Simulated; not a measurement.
# Band gap of ZnCdTeSe (zincblende [001] superlattice) from density functionals to GW, part 2 of 2

What gap does each level of theory give for ZnCdTeSe (zincblende [001] superlattice), and in what time?

Density functionals, hybrids and G0W0, plane waves, PAW. Known limits of the many-body steps: finite bands, screening cutoff and k mesh; no spin-orbit coupling in G0W0; d shells not analysed.

So far. Step 3 (LDA+SOC on the 6×6×2 mesh): Over mesh and listed points the gap is 0.280 eV, direct, at k = Γ. LDA+SOC against LDA: 0.280 − 0.478 = −0.198 eV, with the same mesh, set of files (read in its fully relativistic form for the spin-orbit run) and cutoff, and both edges at the same k points.

### Step 5. G0W0@LDA, 4×4×2 mesh, 1289 empty bands, screening to 120 eV

G0W0 replaces the xc potential by a self-energy built once from the orbitals of the start. Levels are corrected in the window of bands that the input names, at points of the mesh.

This step: G0W0 on LDA, plane waves, PAW.

File input.yaml:

```yaml
crystal:
  lattice:
    - [4.2477516389, 0.0, 0.0]
    - [0.0, 4.2384241086, 0.0]
    - [0.0, 0.0, 23.9974504497]
  atoms:
    - { symbol: Cd, position: [0.0, 0.0, 0.0346465695] }
    - { symbol: Se, position: [0.5, 0.0, 0.097386858] }
    - { symbol: Cd, position: [0.5, 0.5, 0.1604098875] }
    - { symbol: Se, position: [0.0, 0.5, 0.2228865684] }
    - { symbol: Cd, position: [0.0, 0.0, 0.2857756091] }
    - { symbol: Se, position: [0.5, 0.0, 0.3482697111] }
    - { symbol: Cd, position: [0.5, 0.5, 0.4111120699] }
    - { symbol: Se, position: [0.0, 0.5, 0.4740668604] }
    - { symbol: Zn, position: [0.0, 0.0, 0.5266492238] }
    - { symbol: Te, position: [0.5, 0.0, 0.5885479153] }
    - { symbol: Zn, position: [0.5, 0.5, 0.6507445728] }
    - { symbol: Te, position: [0.0, 0.5, 0.7129711919] }
    - { symbol: Zn, position: [0.0, 0.0, 0.7754138374] }
    - { symbol: Te, position: [0.5, 0.0, 0.8376144462] }
    - { symbol: Zn, position: [0.5, 0.5, 0.9001038283] }
    - { symbol: Te, position: [0.0, 0.5, 0.9618497267] }
kpoints:
  mp_grid: { grid: [4, 4, 2] }
hamiltonian:
  xc: lda
scf:
  occupations: { method: fixed }
gw:
  n_empty_bands: 1289
  ecut_chi: 120.0
  qp_bands: [v4, c4]
  qp_kpoints: band_edges
  screening: { model: contour_deformation }
```

Started as:

```console
$ dft run input.yaml --threads 3 --pin off --max-ram 92160MiB --backend cuda --events-out ev --progress --plain --runs-dir out --devices 1 --max-vram 13GiB
```

Numbers of over 12 decimals in the logs are rounded to 6 here.

What it wrote:

```text
GPUs: using 1 of 1 available (devices: 1).
[...]
GPU FFT provider: cuFFT
GPU libraries: cuBLAS 13.8.2, cuFFT 12.4.0, cuSOLVER 12.3.4
Crystal: 16 atoms, lattice volume = 432.045 Å³
Basis set: ecut = 420 eV, 8401 PW (Γ)
Bands: 154, of which v1, the nominal top of the filled ones, is band 128 counted from 1 (127 counted from 0)
Symmetry: 4 space group operations
[...]
k-points: 18 of 32
[...]
17   127      5.3840   -16.6517     2.0963   -14.1104  0.7213     4.8892     4.9390  root ?
[...]
17   129     10.2260    -7.0048    -3.6748   -10.9228  0.7680    10.4748    10.4692  root
    17   130     10.2338    -7.0435    -3.6675   -10.9465  0.7674    10.4745    10.4693  root
    17   131     10.2957    -8.8227    -3.8077   -12.9934  0.7594    10.6771    10.6587  root
    17   132     10.3569    -8.7073    -3.8222   -12.8910  0.7590    10.7366    10.7185  root
[key lines of the parts left out:]
SCF converged after 9 iterations
Free energy (F): -94305.706537 eV
Fermi energy:    7.784656 eV
```

The job ended after 7.5 min (1 × NVIDIA H100 80GB HBM3 (shared by 6 runs) with 3 threads of AMD EPYC 7R13 (Zen 3), shared host; peak memory 11 GiB; 12 min of CPU time).

Numbers from this step:

```
bands summed                                    : 1417
RPA ε∞ on this mesh (eigenvalues)               : 13.14, 18.40, 22.67
plane waves in the screening matrix             : 1303
G0W0 gap over the corrected points              : 1.284 eV
k of the valence top                            : 0, 0, 0
k of the conduction bottom                      : 0, 0, 0
starting gap on the mesh                        : 0.4735 eV
Z at the valence top                            : 0.7464
Z at the conduction bottom                      : 0.7725
least direct G0W0 gap over the corrected points : 1.284 eV
```

Over 12 of 18 irreducible mesh points the G0W0 gap is 1.284 eV, direct, at k = Γ. The LDA gap of this run on the mesh is 0.473 eV. The two states that bound the G0W0 gap lie that far apart at the start, so the correction of the gap is 1.284 − 0.473 = +0.811 eV. The program marks 32 of the 96 corrected levels as in doubt (Σc rises), neither edge state among them.

### Step 6. Gap and time by level

Each gap is the least one over the points named; times are wall times on shared hosts, not benchmarks. A G0W0 time includes the run's own self-consistent start. Runs with listed points see these and the mesh alone, so an edge that moves elsewhere is missed. Rows marked * are further runs, not shown as steps, whose inputs differ from the G0W0 step on the same start in the columns given; solver thresholds can differ too.

```tsv
level	mesh	files, cutoff	bands summed, screening	points	gap (eV)	valence top	conduction bottom	least direct gap (eV)	time
LDA	6×6×2	soft_2 PAW, 420 eV	-	mesh and path	0.478	Γ	Γ	0.478	18 s
LDA+SOC	6×6×2	soft_2 PAW, 420 eV	-	mesh and listed points	0.280	Γ	Γ	0.280	37 s
HSE06	4×4×1	soft_2 PAW, 420 eV	-	mesh and listed points	1.560	Γ	Γ	1.560	2.7 min
G0W0@LDA*	4×4×2	soft_2 PAW, 420 eV	454, 48 eV	12 of 18 irreducible mesh points	1.408	Γ	Γ	1.408	3.2 min
G0W0@LDA	4×4×2	soft_2 PAW, 420 eV	1417, 120 eV	12 of 18 irreducible mesh points	1.284	Γ	Γ	1.284	7.5 min
```

### Step 7. What came out

```yaml
lda_over_mesh_and_path: 0.478 eV
lda_soc_over_mesh_and_listed_points: 0.280 eV
hse06_over_mesh_and_listed_points: 1.560 eV
g0w0_lda_1417_bands_4x4x2_over_12_of_18_irreducible_mesh_points: 1.284 eV
known_limits: finite bands, screening cutoff and k mesh; no spin-orbit coupling in G0W0; d shells not analysed
```

The rows run from 0.280 eV (LDA+SOC) to 1.560 eV (HSE06). They differ in mesh, bands and screening cutoff of G0W0 and the points over which the gap was sought as well as in level, so only pairs that share these are like for like. LDA+SOC against LDA: 0.280 − 0.478 = −0.198 eV, with the same mesh, set of files (read in its fully relativistic form for the spin-orbit run) and cutoff, and both edges at the same k points. The spin-orbit run sees mesh and listed points alone, so its gap is an upper bound: the coupling can move an edge off these points, the more so as this crystal has no centre of inversion, and the change over the zone, its sign included where it is small, is not known. G0W0@LDA (1417 bands, 4×4×2) moves the gap of its own start on the mesh by 1.284 − 0.473 = +0.811 eV, between the same two levels. Both edges that LDA shows over mesh and path lie at k points where levels were corrected. Levels at other points were not corrected, so a lower G0W0 gap elsewhere in the zone is not ruled out. What spin-orbit coupling does to the G0W0 levels was not computed, so no sum with the G0W0 gap is formed. For G0W0@LDA: from 454 bands and 48 eV to 1417 bands and 120 eV the gap moves by 1.284 − 1.408 = −0.124 eV; bands and screening cutoff rise together, so their parts are not told apart. Two runs can't test a law of convergence, so the limit is not known. For G0W0@LDA (1417 bands, 4×4×2): the program marks 32 of the 96 corrected levels as in doubt (Σc rises), neither edge state among them. The G0W0 runs are scalar-relativistic. One-shot GW is known to converge slowly in bands for compounds with shallow d shells. The cell holds Cd and Zn; the filling of the d shell and its place against the gap were not analysed here. No pair of G0W0 runs that differ in the mesh alone is shown (4×4×2 is a supercell whose nearest images lie 17 Å apart), so the error from the mesh is not known here. G0W0 is shown with one set of atomic data (soft_2 PAW), so the error from the files is not known here. Failed or unusable runs of this series, left out of the table: G0W0@HSE06 (4×4×2 mesh, soft_2 PAW files, 420 eV, 599 empty bands) reached its time limit after 9.9 min.

[Paths, hosts, dates, memory and timing lines, banners, echoed tables and standing remarks are left out of the program output.]

[Logs are printed without paths, hosts, clocks, repeated set-up lines and the standing remarks that a program may print on its own settings, such as how far it seeks lower states.]

[Runs of the session that timed out or met a known fault of the program may be left out.]

[Cells called generated may have been cut or substituted from an entry of the Crystallography Open Database or the Materials Project.]

[Hosts, paths, dates, database ids (printed as entryN), source tags and the programs' standing remarks are cut or masked in the printed files.]

[Where an RPA ε∞ is given, it is that of the G0W0 mesh and is not shown converged in it. Names of k-points follow the symmetry that the program found, which can be lower than the space group named. Band edges on a path are those of the sampled points; other points can move an edge, and change direct to indirect where valleys lie close.]

[Hybrid gaps are those of their k-mesh and are not shown converged in it.]
